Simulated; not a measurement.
# Sc on Pd(100): change of the work function, part 2 of 5

Wanted: Δφ(θ) for Sc/Pd(100), starting from the hollow site.

Plane-wave DFT, PBE, built-in PAW.

So far, work function, upper face (eV): step 2 (the clean slab) 5.10.

**3. Adsorbate added, k-mesh 4×4×1, coverage 0.111 ML**

System of this step: Sc/Pd(100). The cell holds 37 atoms: 36 Pd and 1 Sc. Its edges and angles: a = 8.252 Å, b = 8.252 Å, c = 26.529 Å, α = 90.0°, β = 90.0°, γ = 90.0°. Vacuum lies along c.

The clean slab as it ended is repeated in the plane and the adsorbate is set on one face; the cell's size fixes the coverage, and the k-mesh shrinks with it to keep the sampling density about even. Adsorbate and upper layers relax, since the dipole depends on the height.

File input.yaml:

```yaml
crystal:
  lattice:
    - [8.2519361364, 0.0, 0.0]
    - [0.0, 8.2519361364, 0.0]
    - [0.0, 0.0, 26.5291280958]
  atoms:
    - { symbol: Pd, position: [0.1666666667, 0.1666666667, 0.3392497472] }
    - { symbol: Pd, position: [0.0, 0.0, 0.412565387] }
    - { symbol: Pd, position: [0.1666666667, 0.1666666667, 0.4881411701] }
    - { symbol: Pd, position: [0.0, 0.0, 0.5628625981] }
    - { symbol: Pd, position: [0.1666666667, 0.5, 0.3392497472] }
    - { symbol: Pd, position: [0.0, 0.3333333333, 0.412565387] }
    - { symbol: Pd, position: [0.1666666667, 0.5, 0.4881411701] }
    - { symbol: Pd, position: [0.0, 0.3333333333, 0.5628625981] }
    - { symbol: Pd, position: [0.1666666667, 0.8333333333, 0.3392497472] }
    - { symbol: Pd, position: [0.0, 0.6666666667, 0.412565387] }
    - { symbol: Pd, position: [0.1666666667, 0.8333333333, 0.4881411701] }
    - { symbol: Pd, position: [0.0, 0.6666666667, 0.5628625981] }
    - { symbol: Pd, position: [0.5, 0.1666666667, 0.3392497472] }
    - { symbol: Pd, position: [0.3333333333, 0.0, 0.412565387] }
    - { symbol: Pd, position: [0.5, 0.1666666667, 0.4881411701] }
    - { symbol: Pd, position: [0.3333333333, 0.0, 0.5628625981] }
    - { symbol: Pd, position: [0.5, 0.5, 0.3392497472] }
    - { symbol: Pd, position: [0.3333333333, 0.3333333333, 0.412565387] }
    - { symbol: Pd, position: [0.5, 0.5, 0.4881411701] }
    - { symbol: Pd, position: [0.3333333333, 0.3333333333, 0.5628625981] }
    - { symbol: Pd, position: [0.5, 0.8333333333, 0.3392497472] }
    - { symbol: Pd, position: [0.3333333333, 0.6666666667, 0.412565387] }
    - { symbol: Pd, position: [0.5, 0.8333333333, 0.4881411701] }
    - { symbol: Pd, position: [0.3333333333, 0.6666666667, 0.5628625981] }
    - { symbol: Pd, position: [0.8333333333, 0.1666666667, 0.3392497472] }
    - { symbol: Pd, position: [0.6666666667, 0.0, 0.412565387] }
    - { symbol: Pd, position: [0.8333333333, 0.1666666667, 0.4881411701] }
    - { symbol: Pd, position: [0.6666666667, 0.0, 0.5628625981] }
    - { symbol: Pd, position: [0.8333333333, 0.5, 0.3392497472] }
    - { symbol: Pd, position: [0.6666666667, 0.3333333333, 0.412565387] }
    - { symbol: Pd, position: [0.8333333333, 0.5, 0.4881411701] }
    - { symbol: Pd, position: [0.6666666667, 0.3333333333, 0.5628625981] }
    - { symbol: Pd, position: [0.8333333333, 0.8333333333, 0.3392497472] }
    - { symbol: Pd, position: [0.6666666667, 0.6666666667, 0.412565387] }
    - { symbol: Pd, position: [0.8333333333, 0.8333333333, 0.4881411701] }
    - { symbol: Pd, position: [0.6666666667, 0.6666666667, 0.5628625981] }
    - { symbol: Sc, position: [0.1666666667, 0.1666666667, 0.6607502528] }
kpoints:
  mp_grid: { grid: [4, 4, 1] }
hamiltonian:
  xc: pbe
scf:
  occupations: { method: fermi_dirac, width: 0.1 }
  convergence: { dr2_threshold: 1.0e-08 }
efield:
  axis: 3
  dipole_correction: true
  ramp_position: 0.97
  ramp_width: 0.06
relax:
  f_tol: 0.02
  max_steps: 60
  constraints:
    - { sites: [0, 1, 4, 5, 8, 9, 12, 13, 16, 17, 20, 21, 24, 25, 28, 29, 32, 33] }
output:
  bader: true
  write_potential: true
  write_density: true
  volumetric_format: npy
```

Launch:

```bash
> dft run input.yaml --threads 4 --pin off --max-ram 12288MiB --backend cpu --events-out ev --progress --plain --runs-dir out
```

Numbers of over 12 decimals in the logs are rounded to 6 here.

Output:

```text
[...]
Crystal: 37 atoms, lattice volume = 1806.486 Å³
Basis set: ecut = 420 eV, 35265 PW (Γ), exchange–correlation on 120×120×360 points (8 copies of the dense FFT grid, shifted against one another)
Bands: 396, of which v1, the nominal top of the filled ones, is band 330 counted from 1 (329 counted from 0)
Symmetry: 8 space group operations
[...]
k-points: 6 of 16
[...]
SCF iter   1: F=—  HF=-253146.171580 eV  |F-HF|=—  |Δ(HF+E_count)|=         —  Δρ=7.04e-3  dr2=6.27e0  ethr=1.77e-3  p=0.526 e·Å  D=5.26e-2 V/Å  ΔV_dip=-1.40 eV  dr2_dipole=1.27e0  V_vac-E_F(+/−)=3.39/4.78 eV  ⟨swp⟩=7.2  Hψ=9743  notcnv=0  defer=101
[...]
SCF iter  14: F=-253146.009944 eV  HF=-253146.009944 eV  |F-HF|=1.23e-8  |Δ(HF+E_count)|=   1.48e-8  Δρ=2.38e-7  dr2=4.04e-9  ethr=1.52e-12  p=0.706 e·Å  D=7.07e-2 V/Å  ΔV_dip=-1.88 eV  dr2_dipole=1.80e-11  V_vac-E_F(+/−)=3.22/5.10 eV  ⟨swp⟩=7.7  Hψ=12730  notcnv=0
SCF 1 converged in 14 iterations: F = -253146.009944 eV  dr2 = 4.04e-9
[...]
relax step   1: F+E_penalty+E_count = -253146.00994405 eV  Δ(F+E_penalty+E_count) = +0.000e0 eV  max|allowed force component| = 3.412e0 eV/Å  Δτ_max = 0.0000 Å  (14 SCF iters, accepted)
[...]
SCF iter  12: F=-253146.847721 eV  HF=-253146.847721 eV  |F-HF|=1.27e-8  |Δ(HF+E_count)|=   2.06e-8  Δρ=2.67e-7  dr2=3.46e-9  ethr=1.52e-12  p=0.726 e·Å  D=7.27e-2 V/Å  ΔV_dip=-1.93 eV  dr2_dipole=1.50e-10  V_vac-E_F(+/−)=3.17/5.10 eV  ⟨swp⟩=8.0  Hψ=13738  notcnv=0
SCF 2 converged in 12 iterations: F = -253146.847721 eV  dr2 = 3.46e-9
[...]
relax step   2: F+E_penalty+E_count = -253146.84772124 eV  Δ(F+E_penalty+E_count) = -8.378e-1 eV  max|allowed force component| = 3.651e0 eV/Å  Δτ_max = 0.1950 Å  (12 SCF iters, accepted)
SCF iter   1: F=—  HF=-253147.674690 eV  |F-HF|=—  |Δ(HF+E_count)|=         —  Δρ=2.58e-3  dr2=1.28e-1  ethr=2.33e-4  p=0.726 e·Å  D=7.27e-2 V/Å  ΔV_dip=-1.93 eV  dr2_dipole=9.35e-3  V_vac-E_F(+/−)=3.17/5.10 eV  ⟨swp⟩=5.5  Hψ=6895  notcnv=0  defer=195
[...]
SCF iter  11: F=-253147.661549 eV  HF=-253147.661549 eV  |F-HF|=3.83e-8  |Δ(HF+E_count)|=   1.46e-7  Δρ=4.08e-7  dr2=8.73e-9  ethr=1.52e-12  p=0.729 e·Å  D=7.30e-2 V/Å  ΔV_dip=-1.94 eV  dr2_dipole=9.50e-10  V_vac-E_F(+/−)=3.16/5.10 eV  ⟨swp⟩=7.2  Hψ=14884  notcnv=0
SCF 3 converged in 11 iterations: F = -253147.661549 eV  dr2 = 8.73e-9
relax step   3: F+E_penalty+E_count = -253147.66154880 eV  Δ(F+E_penalty+E_count) = -8.138e-1 eV  max|allowed force component| = 3.452e0 eV/Å  Δτ_max = 0.1950 Å  (11 SCF iters, accepted)
[...]
relax step   4: F+E_penalty+E_count = -253148.35773686 eV  Δ(F+E_penalty+E_count) = -6.962e-1 eV  max|allowed force component| = 2.570e0 eV/Å  Δτ_max = 0.1980 Å  (12 SCF iters, accepted)
[...]
relax step   5: F+E_penalty+E_count = -253148.75577826 eV  Δ(F+E_penalty+E_count) = -3.980e-1 eV  max|allowed force component| = 1.127e0 eV/Å  Δτ_max = 0.1950 Å  (13 SCF iters, accepted)
[...]
relax step   6: F+E_penalty+E_count = -253148.86640937 eV  Δ(F+E_penalty+E_count) = -1.106e-1 eV  max|allowed force component| = 5.291e-1 eV/Å  Δτ_max = 0.2000 Å  (14 SCF iters, accepted)
[...]
relax step   7: F+E_penalty+E_count = -253148.91212633 eV  Δ(F+E_penalty+E_count) = -4.572e-2 eV  max|allowed force component| = 4.649e-2 eV/Å  Δτ_max = 0.0479 Å  (12 SCF iters, accepted)
SCF iter   1: F=—  HF=-253148.915290 eV  |F-HF|=—  |Δ(HF+E_count)|=         —  Δρ=5.14e-4  dr2=4.88e-3  ethr=1.61e-5  p=0.546 e·Å  D=5.47e-2 V/Å  ΔV_dip=-1.45 eV  dr2_dipole=6.47e-5  V_vac-E_F(+/−)=3.65/5.10 eV  ⟨swp⟩=2.3  Hψ=4116  notcnv=0  defer=206
[...]
SCF iter  10: F=-253148.913519 eV  HF=-253148.913519 eV  |F-HF|=3.74e-8  |Δ(HF+E_count)|=   8.28e-8  Δρ=3.56e-7  dr2=6.20e-9  ethr=1.52e-12  p=0.541 e·Å  D=5.41e-2 V/Å  ΔV_dip=-1.44 eV  dr2_dipole=1.97e-10  V_vac-E_F(+/−)=3.66/5.10 eV  ⟨swp⟩=7.3  Hψ=14068  notcnv=0
SCF 8 converged in 10 iterations: F = -253148.913519 eV  dr2 = 6.20e-9
relax step   8: F+E_penalty+E_count = -253148.91351896 eV  Δ(F+E_penalty+E_count) = -1.393e-3 eV  max|allowed force component| = 6.320e-3 eV/Å  Δτ_max = 0.0107 Å  (10 SCF iters, accepted)
NSCF: frozen V_eff on 6 k-points
[...]
WARN: The output density's exchange-correlation potential varies sharply where the density is thin. Do not read a vacuum level from v_tot or v_xc, or from such a field of the output density. On a cell that repeats whose density bears no net charge and no dipole along the vacuum's axis use v_es (v_loc + v_h of the components); under efield.dipole_correction with no amplitude use v_es + v_field, which holds any externa [...]
SCF converged after 10 iterations
Free energy (F): -253148.913519 eV
[...]
Internal energy: -253146.722481 eV  (E = F + TS)
E sigma→0 (E₀):  -253147.818000 eV
Entropy (-TS):   -2.191038 eV (-59.217 meV/atom)
Fermi energy:    2.923246 eV
Dipole field:    D = 0.054139 V/Å  (p = 0.540488 e·Å, saw-weighted, corrected)
Work function:   Φ+ = 3.6634 eV   Φ− = 5.0996 eV
[...]
--- Forces (eV/Å), atoms counted from 1 ---
  atom   1  Pd    -0.00000000     0.00000000    -0.18699772
  atom   2  Pd     0.04594557     0.04594557     0.26281940
  atom   3  Pd     0.00000000     0.00000000     0.00273110
  atom   4  Pd    -0.00125653    -0.00125653    -0.00253913
  atom   5  Pd     0.00000000     0.00604822    -0.17364496
  atom   6  Pd     0.04594557    -0.04594557     0.26281940
  atom   7  Pd     0.00000000     0.00174712     0.00025997
  atom   8  Pd    -0.00125653     0.00125653    -0.00253913
  atom   9  Pd     0.00000000    -0.00604822    -0.17364496
  atom  10  Pd     0.00872204     0.00000000     0.16125431
  atom  11  Pd     0.00000000    -0.00174712     0.00025997
  atom  12  Pd     0.00559024     0.00000000    -0.00065900
  atom  13  Pd     0.00604822     0.00000000    -0.17364496
  atom  14  Pd    -0.04594557     0.04594557     0.26281940
  atom  15  Pd     0.00174712     0.00000000     0.00025997
  atom  16  Pd     0.00125653    -0.00125653    -0.00253913
  atom  17  Pd     0.00853479     0.00853479    -0.18645753
  atom  18  Pd    -0.04594557    -0.04594557     0.26281940
  atom  19  Pd    -0.00042145    -0.00042145    -0.00072943
  atom  20  Pd     0.00125653     0.00125653    -0.00253913
  atom  21  Pd     0.00853479    -0.00853479    -0.18645753
  atom  22  Pd    -0.00872204     0.00000000     0.16125431
  atom  23  Pd    -0.00042145     0.00042145    -0.00072943
  atom  24  Pd    -0.00559024     0.00000000    -0.00065900
  atom  25  Pd    -0.00604822     0.00000000    -0.17364496
  atom  26  Pd     0.00000000     0.00872204     0.16125431
  atom  27  Pd    -0.00174712     0.00000000     0.00025997
  atom  28  Pd     0.00000000     0.00559024    -0.00065900
  atom  29  Pd    -0.00853479     0.00853479    -0.18645753
  atom  30  Pd     0.00000000    -0.00872204     0.16125431
  atom  31  Pd     0.00042145    -0.00042145    -0.00072943
  atom  32  Pd     0.00000000    -0.00559024    -0.00065900
  atom  33  Pd    -0.00853479    -0.00853479    -0.18645753
  atom  34  Pd     0.00000000     0.00000000    -0.06538624
  atom  35  Pd     0.00042145     0.00042145    -0.00072943
  atom  36  Pd     0.00000000     0.00000000     0.00211099
  atom  37  Sc     0.00000000     0.00000000     0.00631951
  max |Σ_I F_I| component: 7.80e-6 eV/Å
--- Band table (eV; the first three rows and the last of 6) ---
  k-point 0: bands = [... 326 lower, 2.7825, 2.7945, 2.8354, 2.8396, 2.8604, 2.8604, 2.8957, 2.8957, ... 62 higher]
  k-point 1: bands = [... 326 lower, 2.7801, 2.8251, 2.8389, 2.8549, 2.8595, 2.9271, 2.9468, 2.9590, ... 62 higher]
  k-point 2: bands = [... 326 lower, 2.8219, 2.8272, 2.8594, 2.8604, 2.8946, 2.9375, 2.9585, 3.0230, ... 62 higher]
  k-point 5: bands = [... 326 lower, 2.8877, 2.8888, 2.9105, 2.9105, 2.9485, 2.9500, 3.2769, 3.3185, ... 62 higher]
--- Relaxed structure (8 steps of the walk, 8 accepted, 0 SCFs on fresh bases) ---
  F+E_penalty+E_count = -253148.91351896 eV   max|allowed force component| = 6.320e-3 eV/Å
  atoms:
    - { symbol: Pd, position: [0.166667, 0.166667, 0.3392497472] }
    - { symbol: Pd, position: [1.6666659794015235e-11, 1.6666659794015235e-11, 0.412565387] }
    - { symbol: Pd, position: [0.166667, 0.166667, 0.489997] }
    - { symbol: Pd, position: [-0.00453719, -0.00453719, 0.565603] }
    - { symbol: Pd, position: [0.166667, 0.500000, 0.3392497472] }
    - { symbol: Pd, position: [1.6666659794015235e-11, 0.333333, 0.412565387] }
    - { symbol: Pd, position: [0.166667, 0.499804, 0.488433] }
    - { symbol: Pd, position: [-0.00453719, 0.337871, 0.565603] }
    - { symbol: Pd, position: [0.166667, 0.833333, 0.3392497472] }
    - { symbol: Pd, position: [1.6666659794015235e-11, 0.666667, 0.412565387] }
    - { symbol: Pd, position: [0.166667, 0.833530, 0.488433] }
    - { symbol: Pd, position: [-0.0002232, 0.666667, 0.563373] }
    - { symbol: Pd, position: [0.500000, 0.166667, 0.3392497472] }
    - { symbol: Pd, position: [0.333333, 1.6666659794015235e-11, 0.412565387] }
    - { symbol: Pd, position: [0.499804, 0.166667, 0.488433] }
    - { symbol: Pd, position: [0.337871, -0.00453719, 0.565603] }
    - { symbol: Pd, position: [0.500000, 0.500000, 0.3392497472] }
    - { symbol: Pd, position: [0.333333, 0.333333, 0.412565387] }
    - { symbol: Pd, position: [0.500197, 0.500197, 0.487899] }
    - { symbol: Pd, position: [0.337871, 0.337871, 0.565603] }
    - { symbol: Pd, position: [0.500000, 0.833333, 0.3392497472] }
    - { symbol: Pd, position: [0.333333, 0.666667, 0.412565387] }
    - { symbol: Pd, position: [0.500197, 0.833136, 0.487899] }
    - { symbol: Pd, position: [0.333557, 0.666667, 0.563373] }
    - { symbol: Pd, position: [0.833333, 0.166667, 0.3392497472] }
    - { symbol: Pd, position: [0.666667, 1.6666659794015235e-11, 0.412565387] }
    - { symbol: Pd, position: [0.833530, 0.166667, 0.488433] }
    - { symbol: Pd, position: [0.666667, -0.0002232, 0.563373] }
    - { symbol: Pd, position: [0.833333, 0.500000, 0.3392497472] }
    - { symbol: Pd, position: [0.666667, 0.333333, 0.412565387] }
    - { symbol: Pd, position: [0.833136, 0.500197, 0.487899] }
    - { symbol: Pd, position: [0.666667, 0.333557, 0.563373] }
    - { symbol: Pd, position: [0.833333, 0.833333, 0.3392497472] }
    - { symbol: Pd, position: [0.666667, 0.666667, 0.412565387] }
    - { symbol: Pd, position: [0.833136, 0.833136, 0.487899] }
    - { symbol: Pd, position: [0.666667, 0.666667, 0.563152] }
    - { symbol: Sc, position: [0.166667, 0.166667, 0.621648] }
--- Bader charges: 37 sites ---
  site symbol  charge [e]  shift [e]
     0     Pd     -0.0291     0.0000
     1     Pd      0.0277     0.0000
     2     Pd      0.0128     0.0000
     3     Pd     -0.2886     0.0000
     4     Pd     -0.0284     0.0000
     5     Pd      0.0277     0.0000
     6     Pd      0.0069     0.0000
     7     Pd     -0.2886     0.0000
     8     Pd     -0.0284     0.0000
     9     Pd      0.0295     0.0000
    10     Pd      0.0069     0.0000
    11     Pd     -0.0646     0.0000
    12     Pd     -0.0284     0.0000
    13     Pd      0.0277     0.0000
    14     Pd      0.0069     0.0000
    15     Pd     -0.2886     0.0000
    16     Pd     -0.0240     0.0000
    17     Pd      0.0277     0.0000
    18     Pd      0.0087     0.0000
    19     Pd     -0.2886     0.0000
    20     Pd     -0.0240     0.0000
    21     Pd      0.0295     0.0000
    22     Pd      0.0087     0.0000
    23     Pd     -0.0646     0.0000
    24     Pd     -0.0284     0.0000
    25     Pd      0.0295     0.0000
    26     Pd      0.0069     0.0000
    27     Pd     -0.0646     0.0000
    28     Pd     -0.0240     0.0000
    29     Pd      0.0295     0.0000
    30     Pd      0.0087     0.0000
    31     Pd     -0.0646     0.0000
    32     Pd     -0.0240     0.0000
    33     Pd      0.0321     0.0000
    34     Pd      0.0087     0.0000
    35     Pd     -0.0434     0.0000
    36     Sc      1.3591     0.0001
  estimated error of the sums over rays = 5.2e-4 e
```

It took 32 min on 4 threads of Arm Neoverse V1, shared host; peak memory 9.1 GiB; 2.1 h of CPU time.

The steps of the relaxation:

| step | energy less that of the first step (eV) | largest force component (eV/Å) |
| --- | --- | --- |
| 1 | 0.0000 | 3.4123 |
| 2 | -0.8378 | 3.6514 |
| 3 | -1.6516 | 3.4518 |
| 4 | -2.3478 | 2.5702 |
| 5 | -2.7458 | 1.1272 |
| 6 | -2.8565 | 0.5291 |
| 7 | -2.9022 | 0.0465 |
| 8 | -2.9036 | 0.0063 |

The run keeps the 8 symmetry operations that it works with, so distortions that break them were not tested.

The atoms that moved most (Å):

| atom | dx | dy | dz | length |
| --- | --- | --- | --- | --- |
| Sc37 | 0.000 | 0.000 | -1.037 | 1.037 |
| Pd4 | -0.037 | -0.037 | 0.073 | 0.090 |
| Pd16 | 0.037 | -0.037 | 0.073 | 0.090 |
| Pd8 | -0.037 | 0.037 | 0.073 | 0.090 |
| Pd20 | 0.037 | 0.037 | 0.073 | 0.090 |
| Pd3 | 0.000 | 0.000 | 0.049 | 0.049 |
| Pd28 | 0.000 | -0.002 | 0.014 | 0.014 |
| Pd12 | -0.002 | 0.000 | 0.014 | 0.014 |

Final coordinates:

```cif
data_structure
_symmetry_space_group_name_H-M 'P 1'
_symmetry_Int_Tables_number 1
_cell_length_a 8.2519
_cell_length_b 8.2519
_cell_length_c 26.5291
_cell_angle_alpha 90.000
_cell_angle_beta 90.000
_cell_angle_gamma 90.000
_cell_volume 1806.49
loop_
_atom_site_label
_atom_site_type_symbol
_atom_site_fract_x
_atom_site_fract_y
_atom_site_fract_z
_atom_site_occupancy
Pd1 Pd 0.16667 0.16667 0.33925 1
Pd2 Pd 0.00000 0.00000 0.41257 1
Pd3 Pd 0.16667 0.16667 0.49000 1
Pd4 Pd 0.99546 0.99546 0.56560 1
Pd5 Pd 0.16667 0.50000 0.33925 1
Pd6 Pd 0.00000 0.33333 0.41257 1
Pd7 Pd 0.16667 0.49980 0.48843 1
Pd8 Pd 0.99546 0.33787 0.56560 1
Pd9 Pd 0.16667 0.83333 0.33925 1
Pd10 Pd 0.00000 0.66667 0.41257 1
Pd11 Pd 0.16667 0.83353 0.48843 1
Pd12 Pd 0.99978 0.66667 0.56337 1
Pd13 Pd 0.50000 0.16667 0.33925 1
Pd14 Pd 0.33333 0.00000 0.41257 1
Pd15 Pd 0.49980 0.16667 0.48843 1
Pd16 Pd 0.33787 0.99546 0.56560 1
Pd17 Pd 0.50000 0.50000 0.33925 1
Pd18 Pd 0.33333 0.33333 0.41257 1
Pd19 Pd 0.50020 0.50020 0.48790 1
Pd20 Pd 0.33787 0.33787 0.56560 1
Pd21 Pd 0.50000 0.83333 0.33925 1
Pd22 Pd 0.33333 0.66667 0.41257 1
Pd23 Pd 0.50020 0.83314 0.48790 1
Pd24 Pd 0.33356 0.66667 0.56337 1
Pd25 Pd 0.83333 0.16667 0.33925 1
Pd26 Pd 0.66667 0.00000 0.41257 1
Pd27 Pd 0.83353 0.16667 0.48843 1
Pd28 Pd 0.66667 0.99978 0.56337 1
Pd29 Pd 0.83333 0.50000 0.33925 1
Pd30 Pd 0.66667 0.33333 0.41257 1
Pd31 Pd 0.83314 0.50020 0.48790 1
Pd32 Pd 0.66667 0.33356 0.56337 1
Pd33 Pd 0.83333 0.83333 0.33925 1
Pd34 Pd 0.66667 0.66667 0.41257 1
Pd35 Pd 0.83314 0.83314 0.48790 1
Pd36 Pd 0.66667 0.66667 0.56315 1
Sc37 Sc 0.16667 0.16667 0.62165 1
```

This step gave:

```
energy at zero smearing        : -253147.8180 eV
work function, upper face      : 3.663 eV
work function, lower face      : 5.100 eV
dipole along the normal        : 0.5405 e·Å
step between the vacuum levels : -1.436 eV
```

Running mean over 1.945 Å of the planar mean; the ramp of the sawtooth is left out. The electron's electrostatic potential energy less the Fermi level by z:

z (Å), electron's electrostatic potential energy less the Fermi level (eV) and a bar from the least value:
```
        4       5.10 ##############################
        5       5.10 ##############################
        6       5.06 ##############################
        7       4.53 #############################
        8      -1.67 ###############
        9      -8.08 #
       10      -8.44 
       11      -8.45 
       12      -7.92 #
       13      -8.37 
       14      -7.79 #
       15      -8.26 
       16      -2.81 ############
       17       2.54 ########################
       18       3.47 ##########################
       19       3.64 ###########################
       20       3.66 ###########################
       21       3.66 ###########################
       22       3.66 ###########################
       23       3.66 ###########################
```

The relaxation took 8 steps and lowered the energy by 2.9 eV; the largest force on the free atoms ends at 0.0063 eV/Å.

The covered face has 3.66 eV, -1.44 eV against the clean one; the bare back face has moved by -0.00 eV, a measure of how thin the slab is.

(Part 2 of 5 ends here.)

[Logs are printed without paths, hosts, clocks, repeated set-up lines and the standing remarks that a program may print on its own settings, such as how far it seeks lower states.]

[Hosts, paths, dates, database ids (printed as entryN), source tags and the programs' standing remarks are cut or masked in the printed files.]

[Maps of the electrostatic potential energy from the program leave out the sawtooth potential of an applied field or a dipole correction, so their vacuum need not be flat; planar profiles and work functions include it.]
